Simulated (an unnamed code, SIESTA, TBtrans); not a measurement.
# Tunnelling through NaCl(001) between Na(100) leads: a fit and a prediction

The table gives the conductance of members of one series, with one more withheld. Fit G = G_c exp(−β n) to the rows shown, and predict the conductance at n = 6.

How it was computed: SIESTA 5.4.2 with TranSIESTA and TBtrans: numerical atomic orbitals, PseudoDojo norm-conserving files converted to PSML, energy shift 0.01 Ry unless named, half-infinite leads by self-energies, 300 K. The conductance is the thermal mean of T(E) in units of G0 = 2e²/h for one cell. Level: LDA, DZP, Hamiltonian from a periodic run; geometries as built. T(E) is on a 12x12 transverse mesh. The cell's area is 17.64 Å².

Results:

```
n (layers)    G (G0)    ln G  RA (Ω µm²)
         1    0.2043  −1.588      0.0111
         2   0.04192  −3.172      0.0543
         3   0.01242  −4.388       0.183
         4  0.004073  −5.503       0.559
         5  0.001152  −6.766        1.98
         7  1.344e−4  −8.915        16.9
```

What this shows: Least squares on ln G over 6 rows: Σn = 22, Σn² = 104, Σ ln G = −30.333, Σ n ln G = −139.345. The slope is (6 × −139.345 − 22 × −30.333) / (6 × 104 − 22²) = −1.205, so β = 1.205 per layer, and ln G_c = −0.636. The span of the barrier's atoms grows by 2.75 Å per layer, so β is 0.44 per Å and the amplitude decays with κ = β/2 = 0.22 Å⁻¹. The rows lie within a factor of 1.29 of the line. At n = 6 the fit gives exp(−0.636 − 1.205 × 6) = 3.83e−4 G0. The run that was withheld gave 5.90e−4 G0, so the prediction is 35 % low, more than the scatter of the other rows. With the withheld row in place the slopes between neighbours are 1.58, 1.22, 1.12, 1.26, 0.67, 1.48 per layer; the runs don't show why they differ.

What the numbers leave out: Semilocal functionals give too small a gap, so real barriers decay faster as a rule. One termination; the basis was not enlarged beyond DZP; the film is strained to the lead's lattice; no defects, disorder or spin-orbit coupling. This form is given only to series whose shown rows lie within a factor of 1.65 of a line, with slopes between neighbours within a factor of 1.6 and one mesh throughout; the size of the miss is not tested, but a member that had flattened out under 2e-5 G0 would have been cut before. Of the 1065 sessions of this class, the number left out whole is 284, for an early edition of the runs, faulty files, no convergence, a gapped lead or one at a band edge, G over 15 % from T(E_F), a Fermi level near vacuum, forces over 9 eV/Å or a relaxation far from its end, over 0.1 electron out of balance, couplings past the next layer or a poor join to the electrodes, a rerun that disagreed, or no guest. 242 sessions, partly the same, have records that are kept apart from joined tables.

Wall times in the study that this comes from, which may hold more runs than are used here (LDA, k-mesh 6×6×2, basis DZP, transverse mesh 12×12), all on 4 MPI ranks of Arm Neoverse V2, shared host:

| program | run | atoms | runs | wall time |
| --- | --- | --- | --- | --- |
| SIESTA | SCF | 4 to 27 | 14 | 2.9 to 32 s each |
| TBtrans | transmission | 15 to 27 | 7 | 7 to 9.5 s each |

Each time is that of one step. Some steps read the files of earlier runs, which need not all be listed here.

[Logs are printed without paths, hosts, clocks, repeated set-up lines and the standing remarks that a program may print on its own settings, such as how far it seeks lower states.]
